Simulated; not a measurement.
# A breaking trace: apex to apex contact, between Cu (111) faces with pyramids

Aim: conductance and force as the electrodes are drawn apart.

Main program and level: unnamed code; DFT PBE, plane waves, PAW; relaxation of a junction, electrodes held but for their tips, in the first sound run; inputs show where later runs differ.

## 1. The starting structure

The cell holds 62 atoms: 62 Cu. Cell: a = 7.700 Å, b = 7.700 Å, c = 19.879 Å, α = 90.0°, β = 90.0°, γ = 60.0°. Regions: lower lead, 31 atoms (31 Cu); upper lead, 31 atoms (31 Cu). The structure is stacked along c, and the current runs across the ab planes.

## 2. Relaxing the junction, displacement -1 Å

The electrodes' tips relax, while 54 atoms stay at the lead's spacing, so that the ends still repeat as a lead. A lower cutoff serves here, since only the geometry is wanted. The trace starts at a displacement of -1.0 Å from the geometry as built.

The input, input.yaml:

```yaml
crystal:
  lattice:
    - [7.7003928471, 0.0, 0.0]
    - [3.8501964236, 6.6687358247, 0.0]
    - [0.0, 0.0, 19.8787417418]
  atoms:
    - { symbol: Cu, position: [0.722222222, 0.722222222, 0.0] }
    - { symbol: Cu, position: [0.722222222, 0.055555556, 0.0] }
    - { symbol: Cu, position: [0.722222222, 0.388888889, 0.0] }
    - { symbol: Cu, position: [0.055555556, 0.722222222, 0.0] }
    - { symbol: Cu, position: [0.055555556, 0.055555556, 0.0] }
    - { symbol: Cu, position: [0.055555556, 0.388888889, 0.0] }
    - { symbol: Cu, position: [0.388888889, 0.722222222, 0.0] }
    - { symbol: Cu, position: [0.388888889, 0.055555556, 0.0] }
    - { symbol: Cu, position: [0.388888889, 0.388888889, 0.0] }
    - { symbol: Cu, position: [0.833333333, 0.833333333, 0.105428276] }
    - { symbol: Cu, position: [0.833333333, 0.166666667, 0.105428276] }
    - { symbol: Cu, position: [0.833333333, 0.5, 0.105428276] }
    - { symbol: Cu, position: [0.166666667, 0.833333333, 0.105428276] }
    - { symbol: Cu, position: [0.166666667, 0.166666667, 0.105428276] }
    - { symbol: Cu, position: [0.166666667, 0.5, 0.105428276] }
    - { symbol: Cu, position: [0.5, 0.833333333, 0.105428276] }
    - { symbol: Cu, position: [0.5, 0.166666667, 0.105428276] }
    - { symbol: Cu, position: [0.5, 0.5, 0.105428276] }
    - { symbol: Cu, position: [0.944444444, 0.944444444, 0.210856552] }
    - { symbol: Cu, position: [0.944444444, 0.277777778, 0.210856552] }
    - { symbol: Cu, position: [0.944444444, 0.611111111, 0.210856552] }
    - { symbol: Cu, position: [0.277777778, 0.944444444, 0.210856552] }
    - { symbol: Cu, position: [0.277777778, 0.277777778, 0.210856552] }
    - { symbol: Cu, position: [0.277777778, 0.611111111, 0.210856552] }
    - { symbol: Cu, position: [0.611111111, 0.944444444, 0.210856552] }
    - { symbol: Cu, position: [0.611111111, 0.277777778, 0.210856552] }
    - { symbol: Cu, position: [0.611111111, 0.611111111, 0.210856552] }
    - { symbol: Cu, position: [0.388888889, 0.388888889, 0.316284829] }
    - { symbol: Cu, position: [0.722222222, 0.388888889, 0.316284829] }
    - { symbol: Cu, position: [0.388888889, 0.722222222, 0.316284829] }
    - { symbol: Cu, position: [0.5, 0.5, 0.397564795] }
    - { symbol: Cu, position: [0.5, 0.5, 0.497006929] }
    - { symbol: Cu, position: [0.611111111, 0.611111111, 0.578286895] }
    - { symbol: Cu, position: [0.277777778, 0.611111111, 0.578286895] }
    - { symbol: Cu, position: [0.611111111, 0.277777778, 0.578286895] }
    - { symbol: Cu, position: [0.388888889, 0.388888889, 0.683715171] }
    - { symbol: Cu, position: [0.388888889, 0.722222222, 0.683715171] }
    - { symbol: Cu, position: [0.388888889, 0.055555556, 0.683715171] }
    - { symbol: Cu, position: [0.722222222, 0.388888889, 0.683715171] }
    - { symbol: Cu, position: [0.722222222, 0.722222222, 0.683715171] }
    - { symbol: Cu, position: [0.722222222, 0.055555556, 0.683715171] }
    - { symbol: Cu, position: [0.055555556, 0.388888889, 0.683715171] }
    - { symbol: Cu, position: [0.055555556, 0.722222222, 0.683715171] }
    - { symbol: Cu, position: [0.055555556, 0.055555556, 0.683715171] }
    - { symbol: Cu, position: [0.5, 0.5, 0.789143448] }
    - { symbol: Cu, position: [0.5, 0.833333333, 0.789143448] }
    - { symbol: Cu, position: [0.5, 0.166666667, 0.789143448] }
    - { symbol: Cu, position: [0.833333333, 0.5, 0.789143448] }
    - { symbol: Cu, position: [0.833333333, 0.833333333, 0.789143448] }
    - { symbol: Cu, position: [0.833333333, 0.166666667, 0.789143448] }
    - { symbol: Cu, position: [0.166666667, 0.5, 0.789143448] }
    - { symbol: Cu, position: [0.166666667, 0.833333333, 0.789143448] }
    - { symbol: Cu, position: [0.166666667, 0.166666667, 0.789143448] }
    - { symbol: Cu, position: [0.611111111, 0.611111111, 0.894571724] }
    - { symbol: Cu, position: [0.611111111, 0.944444444, 0.894571724] }
    - { symbol: Cu, position: [0.611111111, 0.277777778, 0.894571724] }
    - { symbol: Cu, position: [0.944444444, 0.611111111, 0.894571724] }
    - { symbol: Cu, position: [0.944444444, 0.944444444, 0.894571724] }
    - { symbol: Cu, position: [0.944444444, 0.277777778, 0.894571724] }
    - { symbol: Cu, position: [0.277777778, 0.611111111, 0.894571724] }
    - { symbol: Cu, position: [0.277777778, 0.944444444, 0.894571724] }
    - { symbol: Cu, position: [0.277777778, 0.277777778, 0.894571724] }
kpoints:
  mp_grid: { grid: [2, 2, 1] }
scf:
  occupations: { method: fermi_dirac, width: 0.1 }
hamiltonian:
  xc: pbe
relax:
  constraints:
    - { sites: [0, 1, 2, 3, 4, 5, 6, 7, 8, 9, 10, 11, 12, 13, 14, 15, 16, 17, 18, 19, 20, 21, 22, 23, 24, 25, 26, 35, 36, 37, 38, 39, 40, 41, 42, 43, 44, 45, 46, 47, 48, 49, 50, 51, 52, 53, 54, 55, 56, 57, 58, 59, 60, 61] }
  f_tol: 0.06
  max_steps: 35
basis:
  ecutwfc: "350 eV"
```

Command:

```console
$ dft run input.yaml --threads 8 --pin off --max-ram 20480MiB --backend cpu --events-out ev --progress --plain --runs-dir out
```

Numbers of over 12 decimals in the logs are rounded to 6 here.

The log of the run:

```text
Warning: basis.ecutwfc = 350 eV is below the records' recommended 420 eV, and the density's cutoff is lower with it unless basis.ecutrho_ratio is high enough to keep the records' density cutoff: compare with a run at a higher cutoff
Engine: dft, x86_64-unknown-linux-gnu
Pseudopotentials: kind: paw
Pseudopotential: Cu, paw, valence charge 19, recommended cutoff 420 eV (normal), Cu.paw
Functional definition: PBE
  parameter kappa = 0.804
  parameter beta = 0.066725
  exchange = pbe_x(kappa = kappa, mu = beta*pi^2/3)
  correlation = pbe_c(beta = beta)
Crystal: 62 atoms, lattice volume = 1020.811 Å³
Basis set: ecut = 350 eV, 15235 PW (Γ), exchange–correlation on 96×96×250 points (8 copies of the dense FFT grid, shifted against one another)
Bands: 707, of which v1, the nominal top of the filled ones, is band 589 counted from 1 (588 counted from 0)
Symmetry: 12 space group operations
Space group: P-3m1 (ITA 164), of the structure as read, at distance tolerance 1.0e-4 Å
k-points: 2 of 4
Non-local potential: Cu, projectors of the file, l = 0: 3, l = 1: 2, l = 2: 3, l = 3: 1
PAW form: soft (Blöchl's): semilocal exchange-correlation on the pseudo side does not see the compensation charge
PAW one-centre angular grid: Cu, 590 points (default); XC on 64 Gauss nodes
Initial density: superposition of atomic densities (neutral atoms: chi_scale 0, normalization atom), corrected by the library's trained network
Initial wavefunctions: pseudopotential atomic-orbital guess
Functional: x = pbe(κ = 0.804, μ = 0.219515), c = pbe(β = 0.066725)
SCF iter   1: F=—  HF=-410744.229231 eV  |F-HF|=—  |Δ(HF+E_count)|=         —  Δρ=4.10e-3  dr2=4.93e-1  ethr=1.77e-3  ⟨swp⟩=5.5  Hψ=4719  notcnv=0  defer=100
preconditioner: auto → LDOS  [metal: Δε(μ)=0.021 eV  Ē_g=8.970 eV  σ=0.100 eV  W_gap=0.05  n_scr=370 (ndim 8)  ℏωp=30.4 eV  f_vac=0.246  D(μ)=31.06/eV (n_scr^D=212)  β→1.0]
SCF iter   2: F=—  HF=-410744.411782 eV  |F-HF|=—  |Δ(HF+E_count)|=   1.83e-1  Δρ=1.36e-2  dr2=1.12e0  ethr=4.19e-5  ⟨swp⟩=3.0  Hψ=3206  notcnv=0  defer=173
SCF iter   3: F=—  HF=-410744.250725 eV  |F-HF|=—  |Δ(HF+E_count)|=   1.61e-1  Δρ=8.31e-3  dr2=4.64e-1  ethr=4.19e-5  ⟨swp⟩=2.5  Hψ=2388  notcnv=0  defer=173
SCF iter   4: F=—  HF=-410744.177997 eV  |F-HF|=—  |Δ(HF+E_count)|=   7.27e-2  Δρ=2.90e-3  dr2=4.98e-2  ethr=3.94e-5  ⟨swp⟩=2.0  Hψ=2760  notcnv=0  defer=155
SCF iter   5: F=—  HF=-410744.166192 eV  |F-HF|=—  |Δ(HF+E_count)|=   1.18e-2  Δρ=6.26e-4  dr2=4.22e-3  ethr=4.23e-6  ⟨swp⟩=2.0  Hψ=1895  notcnv=0  defer=155
SCF iter   6: F=—  HF=-410744.165717 eV  |F-HF|=—  |Δ(HF+E_count)|=   4.75e-4  Δρ=1.73e-4  dr2=2.80e-4  ethr=3.58e-7  ⟨swp⟩=2.5  Hψ=2346  notcnv=0  defer=155
SCF iter   7: F=-410744.165730 eV  HF=-410744.165742 eV  |F-HF|=1.18e-5  |Δ(HF+E_count)|=   2.50e-5  Δρ=6.18e-5  dr2=3.04e-5  ethr=7.64e-9  ⟨swp⟩=3.0  Hψ=5094  notcnv=0
SCF 1 converged in 7 iterations: F = -410744.165730 eV  dr2 = 3.04e-5
  greatest PAW one-centre occupation: 1.000 electrons in one spin orbital (limit 2), on the Cu atom at site 34 (counted from 0), in its partial waves of l = 0
relax step   1: F+E_penalty+E_count = -410744.16572989 eV  Δ(F+E_penalty+E_count) = +0.000e0 eV  max|allowed force component| = 1.553e0 eV/Å  Δτ_max = 0.0000 Å  (7 SCF iters, dr2 threshold 9.00e-5 eV, accepted)
Initial density: handed on by an earlier stage of this run
Initial wavefunctions: those handed on with the density
iter 1 solved again at ethr=2.31e-5 eV; its pass at ethr=3.10e-3 eV (dr2=2.73e-1 eV) is discarded
SCF iter   1: F=—  HF=-410745.127852 eV  |F-HF|=—  |Δ(HF+E_count)|=         —  Δρ=5.92e-3  dr2=2.41e-1  ethr=2.31e-5  ⟨swp⟩=2.0  Hψ=5181  notcnv=0  defer=173
preconditioner: auto → LDOS  [metal: Δε(μ)=0.016 eV  Ē_g=9.008 eV  σ=0.100 eV  W_gap=0.04  n_scr=370 (ndim 8)  ℏωp=30.4 eV  f_vac=0.247  D(μ)=30.95/eV (n_scr^D=212)  β→1.0]
SCF iter   2: F=—  HF=-410745.155665 eV  |F-HF|=—  |Δ(HF+E_count)|=   2.78e-2  Δρ=8.63e-3  dr2=4.40e-1  ethr=2.05e-5  ⟨swp⟩=2.5  Hψ=2387  notcnv=0  defer=173  recentre
SCF iter   3: F=—  HF=-410745.087723 eV  |F-HF|=—  |Δ(HF+E_count)|=   6.79e-2  Δρ=4.66e-3  dr2=1.75e-1  ethr=2.05e-5  ⟨swp⟩=2.0  Hψ=2754  notcnv=0  defer=173
SCF iter   4: F=—  HF=-410745.061516 eV  |F-HF|=—  |Δ(HF+E_count)|=   2.62e-2  Δρ=7.94e-4  dr2=8.51e-3  ethr=1.48e-5  ⟨swp⟩=2.0  Hψ=2307  notcnv=0  defer=173
SCF iter   5: F=—  HF=-410745.060843 eV  |F-HF|=—  |Δ(HF+E_count)|=   6.73e-4  Δρ=5.94e-4  dr2=4.82e-3  ethr=7.23e-7  ⟨swp⟩=2.5  Hψ=2364  notcnv=0  defer=173
SCF iter   6: F=—  HF=-410745.060537 eV  |F-HF|=—  |Δ(HF+E_count)|=   3.06e-4  Δρ=2.78e-4  dr2=1.09e-3  ethr=4.09e-7  ⟨swp⟩=2.0  Hψ=1752  notcnv=0  defer=173
SCF iter   7: F=—  HF=-410745.060463 eV  |F-HF|=—  |Δ(HF+E_count)|=   7.37e-5  Δρ=8.28e-5  dr2=1.01e-4  ethr=9.29e-8  ⟨swp⟩=2.0  Hψ=2269  notcnv=0  defer=173
SCF iter   8: F=-410745.060462 eV  HF=-410745.060463 eV  |F-HF|=1.87e-6  |Δ(HF+E_count)|=   9.41e-8  Δρ=2.21e-5  dr2=5.58e-6  ethr=8.49e-9  ⟨swp⟩=2.0  Hψ=4366  notcnv=0
SCF 2 converged in 8 iterations: F = -410745.060462 eV  dr2 = 5.58e-6
relax step   2: F+E_penalty+E_count = -410745.06046159 eV  Δ(F+E_penalty+E_count) = -8.947e-1 eV  max|allowed force component| = 8.539e-1 eV/Å  Δτ_max = 0.1102 Å  (8 SCF iters, dr2 threshold 1.00e-4 eV, accepted)
SCF iter   1: F=—  HF=-410745.360728 eV  |F-HF|=—  |Δ(HF+E_count)|=         —  Δρ=4.96e-3  dr2=1.86e-1  ethr=1.40e-4  ⟨swp⟩=5.5  Hψ=3637  notcnv=0  defer=169
preconditioner: auto → LDOS  [metal: Δε(μ)=0.017 eV  Ē_g=9.026 eV  σ=0.100 eV  W_gap=0.04  n_scr=370 (ndim 8)  ℏωp=30.4 eV  f_vac=0.249  D(μ)=30.68/eV (n_scr^D=212)  β→1.0]
SCF iter   2: F=—  HF=-410745.356665 eV  |F-HF|=—  |Δ(HF+E_count)|=   4.06e-3  Δρ=5.83e-3  dr2=2.09e-1  ethr=1.58e-5  ⟨swp⟩=2.0  Hψ=2760  notcnv=0  defer=169
SCF iter   3: F=—  HF=-410745.329858 eV  |F-HF|=—  |Δ(HF+E_count)|=   2.68e-2  Δρ=3.42e-3  dr2=7.59e-2  ethr=1.58e-5  ⟨swp⟩=2.0  Hψ=2357  notcnv=0  defer=169
SCF iter   4: F=—  HF=-410745.316737 eV  |F-HF|=—  |Δ(HF+E_count)|=   1.31e-2  Δρ=1.02e-3  dr2=7.15e-3  ethr=6.45e-6  ⟨swp⟩=2.0  Hψ=1930  notcnv=0  defer=169
SCF iter   5: F=—  HF=-410745.315290 eV  |F-HF|=—  |Δ(HF+E_count)|=   1.45e-3  Δρ=2.90e-4  dr2=4.86e-4  ethr=6.07e-7  ⟨swp⟩=2.0  Hψ=2315  notcnv=0  defer=169
SCF iter   6: F=-410745.315188 eV  HF=-410745.315204 eV  |F-HF|=1.55e-5  |Δ(HF+E_count)|=   8.62e-5  Δρ=6.35e-5  dr2=3.47e-5  ethr=3.87e-9  ⟨swp⟩=3.0  Hψ=5704  notcnv=0
SCF 3 converged in 6 iterations: F = -410745.315188 eV  dr2 = 3.47e-5
[...]
relax step   4: F+E_penalty+E_count = -410745.31812135 eV  Δ(F+E_penalty+E_count) = -2.933e-3 eV  max|allowed force component| = 2.327e-2 eV/Å  Δτ_max = 0.0138 Å  (9 SCF iters, accepted)
SCF converged after 9 iterations
Free energy (F): -410745.318121 eV
Harris-Foulkes:  -410745.318121 eV  (|F-HF|=2.40e-8)
Internal energy: -410744.341494 eV  (E = F + TS)
E sigma→0 (E₀):  -410744.829808 eV
Entropy (-TS):   -0.976627 eV (-15.752 meV/atom)
Fermi energy:    10.776676 eV
--- Per-component energies (eV) ---
  E_band       = -29194.478666
  E_kinetic    = 18573.848297
  E_local      = -809360.013634  (includes V_loc(G=0)·N_el)
  E_nonlocal   = 24334.188575
  E_hartree    = 386336.067151
  E_xc         = -5519.620394
  E_vxc        = -7119.908255  (∫ρ·V_xc dr)
  E_paw        = -103241.924307  (= ΣΔE_a)
  E_vpaw       = -28294.736879  (= ΣTr[D̂ρ^β])
  E_aug_tail   = 0.070631  (compensation charges beyond the density's cutoff)
  E_ewald      = 78133.042185
  E_smearing   = -0.976627  (= −TS)
  E_closure    = 0.000000  (closes the sum)
  Σ components = -410745.318121   (vs F -410745.318121, Δ=0.00e0)
--- Forces (eV/Å), atoms counted from 1 ---
  atom   1  Cu     0.01723159     0.00994867     0.03899396
  atom   2  Cu    -0.00000000    -0.01989733     0.03899396
  atom   3  Cu     0.03380369    -0.01951657     0.06129966
  atom   4  Cu    -0.01723159     0.00994867     0.03899396
  atom   5  Cu     0.00278215     0.00160627     0.02547295
  atom   6  Cu    -0.00000000    -0.00321255     0.02547295
  atom   7  Cu     0.00000000     0.03903314     0.06129966
  atom   8  Cu    -0.00278215     0.00160627     0.02547295
  atom   9  Cu    -0.03380369    -0.01951657     0.06129966
  atom  10  Cu     0.00000000    -0.00000000     0.06050741
  atom  11  Cu    -0.00456933     0.00585501    -0.09103911
  atom  12  Cu    -0.00735525     0.00102966    -0.09103911
  atom  13  Cu     0.00278592    -0.00688466    -0.09103911
  atom  14  Cu    -0.00000000    -0.00000000    -0.03787081
  atom  15  Cu     0.00735525     0.00102966    -0.09103911
  atom  16  Cu    -0.00278592    -0.00688466    -0.09103911
  atom  17  Cu     0.00456933     0.00585501    -0.09103911
  atom  18  Cu    -0.00000000    -0.00000000    -0.20324500
  atom  19  Cu     0.05524661     0.03189664     0.06905308
  atom  20  Cu     0.30132013    -0.17396726    -0.24138804
  atom  21  Cu    -0.00000000    -0.06379329     0.06905308
  atom  22  Cu     0.00000000     0.34793451    -0.24138804
  atom  23  Cu    -0.30132013    -0.17396726    -0.24138804
  atom  24  Cu    -0.37801188     0.21824526    -0.30608037
  atom  25  Cu    -0.05524661     0.03189664     0.06905308
  atom  26  Cu    -0.00000000    -0.43649052    -0.30608037
  atom  27  Cu     0.37801188     0.21824526    -0.30608037
  atom  28  Cu     0.01208169     0.00697536    -0.00359788
  atom  29  Cu    -0.01208169     0.00697536    -0.00359788
  atom  30  Cu    -0.00000000    -0.01395073    -0.00359788
  atom  31  Cu    -0.00000000     0.00000000    -0.02326967
  atom  32  Cu     0.00000000    -0.00000000     0.02326967
  atom  33  Cu    -0.01208169    -0.00697536     0.00359788
  atom  34  Cu     0.01208169    -0.00697536     0.00359788
  atom  35  Cu     0.00000000     0.01395073     0.00359788
  atom  36  Cu    -0.37801188    -0.21824526     0.30608037
  atom  37  Cu     0.00000000     0.43649052     0.30608037
  atom  38  Cu     0.05524661    -0.03189664    -0.06905308
  atom  39  Cu     0.37801188    -0.21824526     0.30608037
  atom  40  Cu     0.30132013     0.17396726     0.24138804
[...]
atom  51  Cu     0.00735525    -0.00102966     0.09103911
  atom  52  Cu     0.00456933    -0.00585501     0.09103911
  atom  53  Cu    -0.00000000     0.00000000    -0.06050741
  atom  54  Cu     0.03380369     0.01951657    -0.06129966
  atom  55  Cu     0.00278215    -0.00160627    -0.02547295
  atom  56  Cu    -0.00000000    -0.03903314    -0.06129966
  atom  57  Cu     0.00000000     0.00321255    -0.02547295
  atom  58  Cu    -0.00278215    -0.00160627    -0.02547295
  atom  59  Cu     0.01723159    -0.00994867    -0.03899396
  atom  60  Cu    -0.03380369     0.01951657    -0.06129966
  atom  61  Cu     0.00000000     0.01989733    -0.03899396
  atom  62  Cu    -0.01723159    -0.00994867    -0.03899396
  max |Σ_I F_I| component: 1.42e-16 eV/Å
--- Relaxed structure (4 steps of the walk, 4 accepted, 0 SCFs on fresh bases) ---
  F+E_penalty+E_count = -410745.31812135 eV   max|allowed force component| = 2.327e-2 eV/Å
  atoms:
    - { symbol: Cu, position: [0.722222, 0.722222, -1.4516127021291592e-10] }
    - { symbol: Cu, position: [0.722222, 0.055556, -1.4516127021291592e-10] }
    - { symbol: Cu, position: [0.722222, 0.388889, -1.4516127021291592e-10] }
    - { symbol: Cu, position: [0.055556, 0.722222, -1.4516127021291592e-10] }
    - { symbol: Cu, position: [0.055556, 0.055556, -1.4516127021291592e-10] }
    - { symbol: Cu, position: [0.055556, 0.388889, -1.4516127021291592e-10] }
    - { symbol: Cu, position: [0.388889, 0.722222, -1.4516127021291592e-10] }
    - { symbol: Cu, position: [0.388889, 0.055556, -1.4516127021291592e-10] }
    - { symbol: Cu, position: [0.388889, 0.388889, -1.4516127021291592e-10] }
    - { symbol: Cu, position: [0.833333, 0.833333, 0.105428] }
    - { symbol: Cu, position: [0.833333, 0.166667, 0.105428] }
    - { symbol: Cu, position: [0.833333333, 0.500000, 0.105428] }
    - { symbol: Cu, position: [0.166667, 0.833333, 0.105428] }
    - { symbol: Cu, position: [0.166667, 0.166667, 0.105428] }
    - { symbol: Cu, position: [0.166667, 0.500000, 0.105428] }
    - { symbol: Cu, position: [0.500000, 0.833333, 0.105428] }
    - { symbol: Cu, position: [0.5, 0.166667, 0.105428] }
    - { symbol: Cu, position: [0.5, 0.500000, 0.105428] }
    - { symbol: Cu, position: [0.944444, 0.944444, 0.210857] }
    - { symbol: Cu, position: [0.944444444, 0.277778, 0.210857] }
    - { symbol: Cu, position: [0.944444, 0.611111, 0.210857] }
    - { symbol: Cu, position: [0.277778, 0.944444, 0.210857] }
    - { symbol: Cu, position: [0.277778, 0.277778, 0.210857] }
    - { symbol: Cu, position: [0.277778, 0.611111, 0.210857] }
    - { symbol: Cu, position: [0.611111, 0.944444, 0.210857] }
    - { symbol: Cu, position: [0.611111111, 0.277778, 0.210857] }
    - { symbol: Cu, position: [0.611111, 0.611111, 0.210857] }
    - { symbol: Cu, position: [0.385778, 0.385778, 0.306280] }
    - { symbol: Cu, position: [0.728444, 0.385778, 0.306280] }
    - { symbol: Cu, position: [0.385778, 0.728444, 0.306280] }
    - { symbol: Cu, position: [0.5, 0.500000, 0.392897] }
    - { symbol: Cu, position: [0.5, 0.500000, 0.501675] }
    - { symbol: Cu, position: [0.614222, 0.614222, 0.588291] }
    - { symbol: Cu, position: [0.271556, 0.614222, 0.588291] }
    - { symbol: Cu, position: [0.614222, 0.271556, 0.588291] }
    - { symbol: Cu, position: [0.388889, 0.388889, 0.683715] }
    - { symbol: Cu, position: [0.388889, 0.722222, 0.683715] }
    - { symbol: Cu, position: [0.388889, 0.055556, 0.683715] }
    - { symbol: Cu, position: [0.722222, 0.388889, 0.683715] }
    - { symbol: Cu, position: [0.722222, 0.722222, 0.683715] }
[...]
- { symbol: Cu, position: [0.166667, 0.500000, 0.789143] }
    - { symbol: Cu, position: [0.166667, 0.833333, 0.789143] }
    - { symbol: Cu, position: [0.166667, 0.166667, 0.789143] }
    - { symbol: Cu, position: [0.611111, 0.611111, 0.894572] }
    - { symbol: Cu, position: [0.611111, 0.944444, 0.894572] }
    - { symbol: Cu, position: [0.611111111, 0.277778, 0.894572] }
    - { symbol: Cu, position: [0.944444, 0.611111, 0.894572] }
    - { symbol: Cu, position: [0.944444, 0.944444, 0.894572] }
    - { symbol: Cu, position: [0.944444444, 0.277778, 0.894572] }
    - { symbol: Cu, position: [0.277778, 0.611111, 0.894572] }
    - { symbol: Cu, position: [0.277778, 0.944444, 0.894572] }
    - { symbol: Cu, position: [0.277778, 0.277778, 0.894572] }
```

Wall time 69 s (8 threads of Intel Xeon at 2.70GHz, shared host); peak memory 4.7 GiB; 7.7 min of CPU time.

Relaxation path:

| step | energy less that of the first step (eV) | largest force component (eV/Å) |
| --- | --- | --- |
| 1 | 0.0000 | 1.5528 |
| 2 | -0.8947 | 0.8539 |
| 3 | -1.1495 | 0.1656 |
| 4 | -1.1524 | 0.0233 |

The run keeps the 12 symmetry operations that it works with, so distortions that break them were not tested.

The atoms that moved most (Å):

| atom | dx | dy | dz | length |
| --- | --- | --- | --- | --- |
| Cu29 | 0.036 | -0.021 | -0.199 | 0.203 |
| Cu28 | -0.036 | -0.021 | -0.199 | 0.203 |
| Cu30 | 0.000 | 0.041 | -0.199 | 0.203 |
| Cu34 | -0.036 | 0.021 | 0.199 | 0.203 |
| Cu35 | 0.000 | -0.041 | 0.199 | 0.203 |
| Cu33 | 0.036 | 0.021 | 0.199 | 0.203 |
| Cu31 | 0.000 | 0.000 | -0.093 | 0.093 |
| Cu32 | 0.000 | 0.000 | 0.093 | 0.093 |

This step gave:

```
energy at zero smearing : -410744.8298 eV
```

The largest force component on a free atom ends at 0.023 eV/Å, under the limit of 0.06. 

(Part 1 of 6 ends here.)

[Logs are printed without paths, hosts, clocks, repeated set-up lines and the standing remarks that a program may print on its own settings, such as how far it seeks lower states.]

[Hosts, paths, dates, database ids (printed as entryN), source tags and the programs' standing remarks are cut or masked in the printed files.]
